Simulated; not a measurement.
Computed results, one entry a study.

### SiPb2 (model cell, started as cuprite): from the cell to its phonons

Symmetry: Pn-3m, No. 224, cubic system. The conventional cell has a = 6.148 Å, b = 6.148 Å, c = 6.148 Å, α = 90.00°, β = 90.00°, γ = 90.00°. Nearest to Si lie 4 Pb at 2.66 Å. Pb has 2 Si at 2.66 Å nearest. Farther neighbours are not listed.

| Item | Value |
| --- | --- |
| method | DFT PBE, scalar-relativistic, plane waves, PAW |
| program | unnamed code |
| settings of one run | cutoff 420 eV, 6×6×6 k-mesh, 2×2×2 q-mesh, Methfessel-Paxton occupations, smearing width 0.2 eV |
| cost | 5 runs, 6.1 min in all on 8 threads of Arm Neoverse N1, shared host (the runs of this entry) |
| notes | The structure was built from a prototype and need not be the compound’s stable phase. The program’s warnings: eigensolver not converged, phonon interpolation lacks quadrupole term and vibrations at or below zero. With no gap, or one that is small against the smearing, the frequencies hang on the k mesh and the smearing, most of all near Kohn anomalies. Spin-orbit coupling is left out, which can matter for the heavy elements here. A phonon run warned that its eigensolver left some bands unconverged in a pass. The starting cell was built on a prototype and not taken from a measurement, so the phase need not exist. These are harmonic frequencies at zero temperature: anharmonic shifts, linewidths and thermal expansion are left out. |
| space group after relaxation (within 0.01 Å) | Pn-3m |
| volume per atom | 38.7 Å³ |
| electronic character | no gap on this mesh |
| highest optical mode at the zone centre (no LO-TO term) | 248 cm⁻¹ |
| lowest optical zone-centre mode | -57.6 cm⁻¹ |
| lowest mode on the q mesh (acoustic modes at Γ apart) | -67.9 cm⁻¹ |
| highest frequency on the path or at a solved wavevector | 262 cm⁻¹ |
| imaginary modes on the 2×2×2 q mesh | yes |

Modes are clearly imaginary (beyond 10i cm⁻¹) at 4 of the 4 irreducible wavevectors, most at q = (-0.5, -0.5, -0.5) (67.9i cm⁻¹), so this structure is not a minimum of the energy. The optical modes at Γ span -58 to 248 cm⁻¹ (negative means imaginary).

[Hosts, paths, dates, database ids (printed as entryN), source tags and the programs' standing remarks are cut or masked in the printed files.]
